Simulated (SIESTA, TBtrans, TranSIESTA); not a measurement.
# Green-function transport: 1 layer of graphene between Cu(111) leads, 3.2 Å off each face, first of a series, part 2 of 3

How does the conductance change along a series of junctions, the first being 1 layer of graphene between Cu(111) leads, 3.2 Å off each face? The current runs along the third cell vector; the first and last atoms are layers of the leads.

SIESTA 5.4.2, TranSIESTA 5.4.2 and TBtrans 5.4.2; PBE, numerical atomic orbitals (SZP), PseudoDojo norm-conserving files converted to PSML; Green functions with half-infinite leads (the session's first sound run).

So far. Step 2 (Bulk run of the lead): SIESTA lists orbital radii in bohr. The longest on the lead's atoms, 6.29 bohr, is 3.33 Å, so two such orbitals overlap up to 6.66 Å; the nearest atoms of layers two apart are 8.54 Å apart. The projectors of the pseudopotentials let the Hamiltonian reach a little farther than the overlap. Step 3 (The junction at zero bias, 15 atoms, case layers 1): The open region is not held to a fixed charge; it ends 0.0036 electron under neutrality, which is small.

In doubt: a PseudoDojo file used here is known to give poor structures and forces, which bears on pressures, cells, forces and phonons.

**4. T(E) at 0 V, 15 atoms, case layers 1**

This step: PBE, numerical atomic orbitals (SZP), PseudoDojo norm-conserving files converted to PSML; open system by non-equilibrium Green functions (TBtrans 5.4.2).

With the Hamiltonian fixed, the transmission follows on an energy grid along the real axis; no further self-consistency is needed.

Contents of TBT.fdf:

```
TS.Voltage 0 eV
%block TBT.k
  20 0 0 0.0
  0 20 0 0.0
  0 0 1 0.0
%endblock TBT.k
%block TBT.Contour.line
  from -1.02 eV to 1.02 eV
  delta 0.04 eV
  method mid-rule
%endblock TBT.Contour.line
TBT.T.Bulk true
TBT.DOS.Gf true
TBT.T.Eig 0
TBT.Elecs.Eta 0.0001 eV
%include DEV.fdf
```

Run with:

```bash
$ OMP_NUM_THREADS=1 mpirun -n 4 tbtrans TBT.fdf > s0.tbt0.out
```

Log:

```text
[set-up: chosen lines alone; mixer, timer, moment and ruler lines and repeats of a warning are left out throughout]
                           *  WELCOME TO TBtrans  *
reinit: Reading from file TBT.fdf
reinit: System Label: DEV
tbt: Number of transport k-points = 202
tbt: Electronic temperature (reference)             =  300.0000 K
tbt: No applied bias
tbt:           >> Electrodes <<
tbt: >> Left
tbt:   Chemical shift                               =    0.000000 eV
tbt:   Electronic temperature                       =  300.000000 K
tbt:   Electrode self-energy imaginary Eta          =  0.1000E-03 eV
tbt: >> Right
tbt:   Chemical shift                               =    0.000000 eV
tbt:   Electronic temperature                       =  300.000000 K
tbt:   Electrode self-energy imaginary Eta          =  0.1000E-03 eV
ts:              >> TBtrans contour <<
 Left principal cell is perfect!
 Right principal cell is perfect!
Region (9): [A]-device
  [ 4 -- 12 ]
  [ 1 -- 3 ]
  [ 4 -- 6 ]
  [ 13 -- 15 ]
  [ 10 -- 12 ]
Region (4): [TRI] device region
tbt: [memory] sum of electrode and sparse: 2.978 MB
tbt: Estimated file size of DEV.TBT.nc: 7.477 MB
[...]
Currents (ensure entire Fermi function window):
Left -> Right, V [V] / I [A]:  0.00000     V /  0.00000     A
Left -> Right, V [V] / P [W]:  0.00000     V /  0.00000     W
```

The job ended after 21 s (4 MPI ranks of Arm Neoverse V2, shared host; peak memory 0.17 GiB).

Numbers from this step:

* transmission at the Fermi level: 0.02782
* open channels of the lead: 0.8022
* conductance: 0.02807 G₀
* conductance per area: 3.79e13 S/m²
* thermopower: -3.532 μV/K

One spin. The transmission by energy, zero at the Fermi level:

energy (eV), transmission and a bar from the least value:
```
   -1.000      0.023 
   -0.920      0.023 
   -0.880      0.023 
   -0.800      0.023 
   -0.720      0.023 
   -0.640      0.024 
   -0.600      0.024 
   -0.520      0.024 
   -0.440      0.024 #
   -0.360      0.025 #
   -0.320      0.025 #
   -0.240      0.026 #
   -0.160      0.027 #
   -0.120      0.027 ##
   -0.040      0.028 ##
    0.000      0.028 ##
    0.040      0.029 ##
    0.120      0.031 ###
    0.160      0.032 ###
    0.240      0.036 #####
    0.320      0.046 ########
    0.360      0.052 ##########
    0.440      0.062 ##############
    0.520      0.072 #################
    0.600      0.077 ###################
    0.640      0.081 ####################
    0.680      0.109 ##############################
    0.720      0.086 ######################
    0.800      0.084 #####################
    0.880      0.089 #######################
    0.920      0.094 #########################
    1.000      0.096 ##########################
```

At the mean Fermi level; k in fractions of b1, b2. Transmission by k, the first 40 of 202 rows:

| k1 | k2 | weight | t |
| --- | --- | --- | --- |
| -0.45 | -1.98e-17 | 0.005 | 0.01036 |
| -0.4 | 3.68e-18 | 0.005 | 0.01033 |
| -0.35 | -1.00e-17 | 0.005 | 0.02289 |
| -0.3 | -6.07e-18 | 0.005 | 0.03293 |
| -0.25 | -3.05e-18 | 0.005 | 0.04622 |
| -0.2 | 1.84e-18 | 0.005 | 0.06696 |
| -0.15 | -3.04e-18 | 0.005 | 0.09917 |
| -0.1 | 9.21e-19 | 0.005 | 0.09962 |
| -0.05 | 4.61e-19 | 0.005 | 8.51e-9 |
| 0 | 0 | 0.0025 | 9.22e-10 |
| 0.5 | 6.10e-18 | 0.0025 | 0.07531 |
| -0.45 | 0.05 | 0.005 | 0.04756 |
| -0.4 | 0.05 | 0.005 | 0.001347 |
| -0.35 | 0.05 | 0.005 | 0.01717 |
| -0.3 | 0.05 | 0.005 | 0.02732 |
| -0.25 | 0.05 | 0.005 | 0.03789 |
| -0.2 | 0.05 | 0.005 | 0.05341 |
| -0.15 | 0.05 | 0.005 | 0.07783 |
| -0.1 | 0.05 | 0.005 | 0.1114 |
| -0.05 | 0.05 | 0.005 | 0.006903 |
| 0 | 0.05 | 0.005 | 8.51e-9 |
| 0.05 | 0.05 | 0.005 | 8.51e-9 |
| 0.1 | 0.05 | 0.005 | 0.006885 |
| 0.15 | 0.05 | 0.005 | 0.1114 |
| 0.2 | 0.05 | 0.005 | 0.07783 |
| 0.25 | 0.05 | 0.005 | 0.05341 |
| 0.3 | 0.05 | 0.005 | 0.03789 |
| 0.35 | 0.05 | 0.005 | 0.02732 |
| 0.4 | 0.05 | 0.005 | 0.01717 |
| 0.45 | 0.05 | 0.005 | 0.001343 |
| 0.5 | 0.05 | 0.005 | 0.04754 |
| -0.45 | 0.1 | 0.005 | 8.00e-9 |
| -0.4 | 0.1 | 0.005 | 0.01133 |
| -0.35 | 0.1 | 0.005 | 0.008448 |
| -0.3 | 0.1 | 0.005 | 0.02164 |
| -0.25 | 0.1 | 0.005 | 0.03044 |
| -0.2 | 0.1 | 0.005 | 0.04129 |
| -0.15 | 0.1 | 0.005 | 0.0576 |
| -0.1 | 0.1 | 0.005 | 0.08202 |
| -0.05 | 0.1 | 0.005 | 0.1114 |

Mulliken DOS an atom, one spin over height of the atomic layer and energy from the Fermi level.

Values in states/eV, 22 rows by 8 columns, each cell a mean:
```
0.111 0.135 0.145 0.067 0.144 0.134 0.114 0.096
0.135 0.145 0.147 0.062 0.146 0.144 0.139 0.100
0.163 0.147 0.144 0.064 0.145 0.147 0.170 0.128
0.173 0.137 0.145 0.218 0.148 0.142 0.192 0.185
0.134 0.104 0.134 0.061 0.139 0.109 0.150 0.158
0.103 0.089 0.135 0.056 0.140 0.094 0.116 0.121
0.101 0.103 0.155 0.117 0.157 0.098 0.104 0.110
0.093 0.099 0.143 0.027 0.145 0.100 0.101 0.112
0.097 0.111 0.146 0.018 0.147 0.111 0.104 0.117
0.103 0.125 0.151 0.012 0.152 0.125 0.109 0.117
0.112 0.141 0.155 0.009 0.157 0.142 0.118 0.110
0.134 0.162 0.161 0.007 0.163 0.165 0.141 0.101
0.186 0.190 0.165 0.006 0.166 0.189 0.195 0.128
0.230 0.182 0.154 0.005 0.153 0.179 0.243 0.228
0.148 0.124 0.133 0.004 0.133 0.122 0.161 0.172
0.119 0.109 0.129 0.004 0.128 0.107 0.127 0.132
0.110 0.109 0.130 0.004 0.129 0.107 0.117 0.123
0.113 0.120 0.137 0.003 0.137 0.119 0.119 0.129
0.114 0.137 0.146 0.003 0.147 0.136 0.119 0.125
0.142 0.181 0.167 0.003 0.170 0.183 0.146 0.123
0.261 0.248 0.183 0.003 0.184 0.246 0.264 0.185
0.206 0.170 0.141 0.003 0.141 0.168 0.217 0.206
```
Columns: height of the atomic layer (Å) from 7.36 to 24.3 (not evenly spaced); rows upwards: energy from the Fermi level (eV) from -1 to 1.

One spin. The open channels of the lead by energy, zero at the Fermi level:

| energy (eV) | open channels of the lead |
| --- | --- |
| -1.000 | 0.647 |
| -0.920 | 0.677 |
| -0.800 | 0.682 |
| -0.720 | 0.682 |
| -0.600 | 0.712 |
| -0.520 | 0.712 |
| -0.440 | 0.727 |
| -0.320 | 0.757 |
| -0.240 | 0.802 |
| -0.160 | 0.802 |
| -0.040 | 0.802 |
| 0.000 | 0.802 |
| 0.040 | 0.802 |
| 0.160 | 0.802 |
| 0.240 | 0.787 |
| 0.320 | 0.787 |
| 0.440 | 0.787 |
| 0.520 | 0.817 |
| 0.600 | 0.827 |
| 0.720 | 0.847 |
| 0.800 | 0.847 |
| 0.920 | 0.847 |
| 1.000 | 0.832 |

One spin; device region. The density of states, device by energy, zero at the Fermi level; read off at these points:

| energy (eV) | density of states, device (states/eV) |
| --- | --- |
| -1.000 | 1.12 |
| -0.920 | 1.78 |
| -0.880 | 1.61 |
| -0.800 | 1.14 |
| -0.720 | 0.958 |
| -0.640 | 0.896 |
| -0.600 | 0.880 |
| -0.520 | 0.839 |
| -0.440 | 0.856 |
| -0.360 | 0.861 |
| -0.320 | 0.990 |
| -0.240 | 1.45 |
| -0.160 | 1.28 |
| -0.120 | 1.18 |
| -0.040 | 1.03 |
| 0.000 | 0.973 |
| 0.040 | 0.959 |
| 0.120 | 0.914 |
| 0.160 | 0.896 |
| 0.240 | 0.867 |
| 0.320 | 0.849 |
| 0.360 | 0.843 |
| 0.440 | 1.35 |
| 0.520 | 0.910 |
| 0.600 | 0.919 |
| 0.640 | 1.35 |
| 0.680 | 1.90 |
| 0.720 | 1.29 |
| 0.800 | 1.16 |
| 0.880 | 1.08 |
| 0.920 | 1.05 |
| 1.000 | 0.988 |

The conductance is 0.0281 G0. The thermopower is negative, since T(E) rises through the Fermi level. By hand: With G0 = 2e²/h = 77.48 µS, G = 0.0281 × 77.48 µS = 2.17 µS, a resistance of 460 kΩ a cell. Mott's formula S = −(π²k²T/3e) d ln T/dE has the factor 7.33 µV/K × eV at 300 K; T(−0.05 eV) = 0.02756 and T(+0.05 eV) = 0.02875 give a slope of 0.422 per eV and S ≈ -3.09 µV/K, against -3.53 from the full integral. Per area that is a resistance of 0.0264 Ω µm². The largest transmission lies at k = (-0.10, 0.05), 0.11.

**5. Self-consistent junction, 0 V, 18 atoms, case layers 2**

This step: PBE, numerical atomic orbitals (SZP), PseudoDojo norm-conserving files converted to PSML; open system by non-equilibrium Green functions (TranSIESTA 5.4.2).

System of this step: 2 layers of graphene between Cu(111) leads, 3.2 Å off each face. The cell holds 18 atoms: 14 Cu and 4 C. Its edges and angles: a = 2.574 Å, b = 2.574 Å, c = 37.050 Å, α = 90.0°, β = 90.0°, γ = 60.0°. Regions: left electrode layer, 3 atoms (3 Cu); scattering region, 12 atoms (8 Cu and 4 C); right electrode layer, 3 atoms (3 Cu). The structure's axis is c.

Changed here: layers 2.

Contents of DEV.fdf:

```
SystemLabel DEV
NumberOfAtoms 18
NumberOfSpecies 2
%block ChemicalSpeciesLabel
  1 29 Cu
  2 6 C
%endblock ChemicalSpeciesLabel
LatticeConstant 1.0 Ang
%block LatticeVectors
  2.573869 0.000000 0.000000
  1.286934 2.229036 0.000000
  0.000000 0.000000 37.050215
%endblock LatticeVectors
AtomicCoordinatesFormat Ang
%block AtomicCoordinatesAndAtomicSpecies
  0.000000 0.000000 1.050777 1
  1.286934 0.743012 3.152332 1
  2.573869 1.486024 5.253887 1
  0.000000 0.000000 7.355442 1
  1.286934 0.743012 9.456997 1
  2.573869 1.486024 11.558552 1
  2.573869 1.486024 14.758552 2
  0.000000 0.000000 14.758552 2
  1.286934 0.743012 18.088552 2
  2.573869 1.486024 18.088552 2
  1.286934 0.743012 21.288552 1
  2.573869 1.486024 23.390107 1
  0.000000 0.000000 25.491662 1
  1.286934 0.743012 27.593217 1
  2.573869 1.486024 29.694772 1
  0.000000 0.000000 31.796327 1
  1.286934 0.743012 33.897882 1
  2.573869 1.486024 35.999437 1
%endblock AtomicCoordinatesAndAtomicSpecies
XC.Functional GGA
XC.Authors PBE
PAO.BasisSize SZP
PAO.EnergyShift 0.01 Ry
PAO.SplitNorm 0.15
Mesh.Cutoff 300 Ry
ElectronicTemperature 300 K
Spin non-polarized
MaxSCFIterations 200
SCF.MustConverge true
SCF.DM.Tolerance 0.002
SCF.H.Tolerance 0.03 eV
TS.SCF.DM.Tolerance 0.0001
TS.SCF.H.Tolerance 2.205e-04 Ry
SCF.Mixer.Method Pulay
SCF.Mixer.Weight 0.05
SCF.Mixer.History 10
WriteMullikenPop 1
%block kgrid.MonkhorstPack
  10 0 0 0.0
  0 10 0 0.0
  0 0 2 0.0
%endblock kgrid.MonkhorstPack
%block TS.Elecs
  Left
  Right
%endblock TS.Elecs
%block TS.Elec.Left
  HS ELEC.TSHS
  DM-init bulk
  chemical-potential Left
  semi-inf-direction -A3
  electrode-position 1
  bulk true
  Eta 0.0001 eV
  Out-of-core true
  tbt.Out-of-core false
%endblock TS.Elec.Left
%block TS.Elec.Right
  HS ELEC.TSHS
  DM-init bulk
  chemical-potential Right
  semi-inf-direction +A3
  electrode-position end -1
  bulk true
  Eta 0.0001 eV
  Out-of-core true
  tbt.Out-of-core false
%endblock TS.Elec.Right
%block TS.ChemPots
  Left
  Right
%endblock TS.ChemPots
%block TS.ChemPot.Left
  mu V/2
  contour.eq
    begin
      C-Left
      T-Left
    end
%endblock TS.ChemPot.Left
%block TS.Contour.C-Left
  part circle
  from -130.0 eV + V/2 to -10 kT + V/2
  points 40
  method g-legendre
%endblock TS.Contour.C-Left
%block TS.Contour.T-Left
  part tail
  from prev to inf
  points 10
  method g-fermi
%endblock TS.Contour.T-Left
%block TS.ChemPot.Right
  mu -V/2
  contour.eq
    begin
      C-Right
      T-Right
    end
%endblock TS.ChemPot.Right
%block TS.Contour.C-Right
  part circle
  from -130.0 eV - V/2 to -10 kT - V/2
  points 40
  method g-legendre
%endblock TS.Contour.C-Right
%block TS.Contour.T-Right
  part tail
  from prev to inf
  points 10
  method g-fermi
%endblock TS.Contour.T-Right
TS.Elecs.Neglect.Principal true
TS.Contours.Eq.Pole 2.5 eV
%block TS.Contours.nEq
  neq
%endblock TS.Contours.nEq
%block TS.Contour.nEq.neq
  part line
  from -|V|/2 - 5 kT to |V|/2 + 5 kT
  delta 0.02 eV
  method mid-rule
%endblock TS.Contour.nEq.neq
Diag.ParallelOverK true
SaveElectrostaticPotential true
DM.UseSaveDM true
SolutionMethod transiesta
TS.Voltage 0 eV
TS.SCF.dQ.Converge false
TS.Contours.nEq.Eta 0.005 eV
```

Run with:

```bash
$ OMP_NUM_THREADS=1 mpirun -n 4 siesta DEV.fdf > s1.scf0.out
```

Log:

```text
[...]
initatomlists: Number of atoms, orbitals, and projectors:     18   218   284
siesta: k-grid: Number of k-points = 116
ts: Voltage                                         =    0.0000 Volts
Attempting to read DM, EDM from TSDE file... Failed...
Attempting to read DM from file... Failed...
InitMesh: MESH = 24 x 24 x 400 = 230400
[...]
iscf     Eharris(eV)        E_KS(eV)     FreeEng(eV)     dDmax    Ef(eV) dHmax(eV)
[...]
ts-scf:   13   -81577.137599   -81577.130558   -81577.130558  0.000245 -2.810011  0.004158
[...]
ts-scf:   15   -81577.132192   -81577.131492   -81577.131492  0.000122 -2.810011  0.001297
ts-q:   167.618    56.621     0.379    56.621     0.377 -0.501E-02
ts-scf:   16   -81577.131315   -81577.131394   -81577.131394  0.000025 -2.810011  0.001456
[...]
SCF Convergence by DM+H criterion
max |DM_out - DM_in|         :     0.0000251417
max |H_out - H_in|      (eV) :     0.0014561345
     Q(TS) - Q(dev)          :    -0.0050051545
SCF cycle converged after 16 iterations
Total charge                  [Q]  :    281.99499
Excess charge                [dQ]  : -5.00515E-03
siesta:         Total =  -72861.760688
siesta:         Fermi =      -2.810011
Job completed
```

Elapsed: 77 s, on 4 MPI ranks; peak memory 0.79 GiB.

The open region is not held to a fixed charge; it ends 0.0050 electron under neutrality, which is small.

**6. T(E) at 0 V, 18 atoms, case layers 2**

This step: PBE, numerical atomic orbitals (SZP), PseudoDojo norm-conserving files converted to PSML; open system by non-equilibrium Green functions (TBtrans 5.4.2).

TBT.fdf is that of step 4.

Run with:

```bash
$ OMP_NUM_THREADS=1 mpirun -n 4 tbtrans TBT.fdf > s1.tbt0.out
```

Log:

```text
[set-up: chosen lines alone; mixer, timer, moment and ruler lines and repeats of a warning are left out throughout]
                           *  WELCOME TO TBtrans  *
reinit: Reading from file TBT.fdf
reinit: System Label: DEV
tbt: Number of transport k-points = 202
tbt: Electronic temperature (reference)             =  300.0000 K
tbt: No applied bias
tbt:           >> Electrodes <<
tbt: >> Left
tbt:   Chemical shift                               =    0.000000 eV
tbt:   Electronic temperature                       =  300.000000 K
[...]
tbt:   Electronic temperature                       =  300.000000 K
tbt:   Electrode self-energy imaginary Eta          =  0.1000E-03 eV
ts:              >> TBtrans contour <<
 Left principal cell is perfect!
 Right principal cell is perfect!
Region (12): [A]-device
  [ 4 -- 15 ]
  [ 1 -- 3 ]
  [ 4 -- 6 ]
  [ 16 -- 18 ]
  [ 13 -- 15 ]
Region (6): [TRI] device region
tbt: [memory] sum of electrode and sparse: 3.425 MB
tbt: Estimated file size of DEV.TBT.nc: 8.696 MB
[...]
Currents (ensure entire Fermi function window):
Left -> Right, V [V] / I [A]:  0.00000     V /  0.00000     A
Left -> Right, V [V] / P [W]:  0.00000     V /  0.00000     W
```

Run time: 23 s. Hardware: 4 MPI ranks; peak memory 0.18 GiB.

One spin. Transmission against energy, zero at the Fermi level:

energy (eV), log10 transmission and a bar from the least value:
```
   -1.000       -3.2 
   -0.920       -3.2 
   -0.880       -3.2 
   -0.800       -3.2 
   -0.720       -3.2 
   -0.640       -3.2 
   -0.600       -3.2 
   -0.520       -3.2 
   -0.440       -3.2 
   -0.360       -3.2 
   -0.320       -3.2 
   -0.240       -3.1 
   -0.160       -3.1 #
   -0.120       -3.1 #
   -0.040       -3.1 #
    0.000       -3.1 #
    0.040       -3.1 ##
    0.120       -3.0 ##
    0.160       -3.0 ###
    0.240       -2.9 ####
    0.320       -2.7 ######
    0.360       -2.6 ########
    0.440       -2.3 ############
    0.520       -1.6 ######################
    0.600       -1.4 #########################
    0.640       -1.3 ##########################
    0.680       -1.1 #############################
    0.720       -1.1 ############################
    0.800       -1.1 ############################
    0.880       -1.1 #############################
    0.920       -1.1 ############################
    0.960       -1.0 ##############################
    1.000       -1.1 ############################
```

The conductance is 8.3e-4 G0, 0.030 times that of the case layers 1. The thermopower is negative, since T(E) rises through the Fermi level. Per area that is a resistance of 0.893 Ω µm².

**7. The junction at zero bias, 19 atoms, case layers 3**

This step: PBE, numerical atomic orbitals (SZP), PseudoDojo norm-conserving files converted to PSML; open system by non-equilibrium Green functions (TranSIESTA 5.4.2).

System of this step: 3 layers of graphene between Cu(111) leads, 3.2 Å off each face. The cell holds 19 atoms: 13 Cu and 6 C. Cell: a = 2.574 Å, b = 2.574 Å, c = 38.279 Å, α = 90.0°, β = 90.0°, γ = 60.0°. Regions: left electrode layer, 3 atoms (3 Cu); scattering region, 13 atoms (7 Cu and 6 C); right electrode layer, 3 atoms (3 Cu). The structure's axis is c.

Changed here: layers 3.

Changes to DEV.fdf since step 5:

```diff
@@ -1,3 +1,3 @@
 SystemLabel DEV
-NumberOfAtoms 18
+NumberOfAtoms 19
 NumberOfSpecies 2
@@ -11,3 +11,3 @@
   1.286934 2.229036 0.000000
-  0.000000 0.000000 37.050215
+  0.000000 0.000000 38.278660
 %endblock LatticeVectors
@@ -25,10 +25,11 @@
   2.573869 1.486024 18.088552 2
-  1.286934 0.743012 21.288552 1
-  2.573869 1.486024 23.390107 1
-  0.000000 0.000000 25.491662 1
-  1.286934 0.743012 27.593217 1
-  2.573869 1.486024 29.694772 1
-  0.000000 0.000000 31.796327 1
-  1.286934 0.743012 33.897882 1
-  2.573869 1.486024 35.999437 1
+  2.573869 1.486024 21.418552 2
+  0.000000 0.000000 21.418552 2
+  2.573869 1.486024 24.618552 1
+  0.000000 0.000000 26.720107 1
+  1.286934 0.743012 28.821662 1
+  2.573869 1.486024 30.923217 1
+  0.000000 0.000000 33.024772 1
+  1.286934 0.743012 35.126327 1
+  2.573869 1.486024 37.227882 1
 %endblock AtomicCoordinatesAndAtomicSpecies
```

Run with:

```bash
$ OMP_NUM_THREADS=1 mpirun -n 4 siesta DEV.fdf > s2.scf0.out
```

Log:

```text
[...]
initatomlists: Number of atoms, orbitals, and projectors:     19   223   282
siesta: k-grid: Number of k-points = 116
ts: Voltage                                         =    0.0000 Volts
Attempting to read DM, EDM from TSDE file... Failed...
Attempting to read DM from file... Failed...
InitMesh: MESH = 24 x 24 x 400 = 230400
[...]
iscf     Eharris(eV)        E_KS(eV)     FreeEng(eV)     dDmax    Ef(eV) dHmax(eV)
[...]
ts-scf:   13   -76744.462714   -76744.464778   -76744.464778  0.000327 -2.800270  0.013698
[...]
ts-scf:   15   -76744.477404   -76744.472264   -76744.472264  0.000139 -2.800270  0.004294
ts-q:   156.621    56.621     0.379    56.621     0.376 -0.420E-02
ts-scf:   16   -76744.471093   -76744.471678   -76744.471678  0.000016 -2.800270  0.002190
[...]
SCF Convergence by DM+H criterion
max |DM_out - DM_in|         :     0.0000162212
max |H_out - H_in|      (eV) :     0.0021900425
     Q(TS) - Q(dev)          :    -0.0042041778
SCF cycle converged after 16 iterations
Total charge                  [Q]  :    270.99580
Excess charge                [dQ]  : -4.20418E-03
siesta:         Total =  -68029.100971
siesta:         Fermi =      -2.800270
Job completed
```

Elapsed: 2 min, on 4 MPI ranks; peak memory 0.8 GiB.

The open region is not held to a fixed charge; it ends 0.0042 electron under neutrality, which is small.

[end of part 2 of 3]

[Logs are printed without paths, hosts, clocks, repeated set-up lines and the standing remarks that a program may print on its own settings, such as how far it seeks lower states.]

[Hosts, paths, dates, database ids (printed as entryN), source tags and the programs' standing remarks are cut or masked in the printed files.]

[The hand estimate by Mott's formula is printed only where it lies within 25 % of the full integral.]
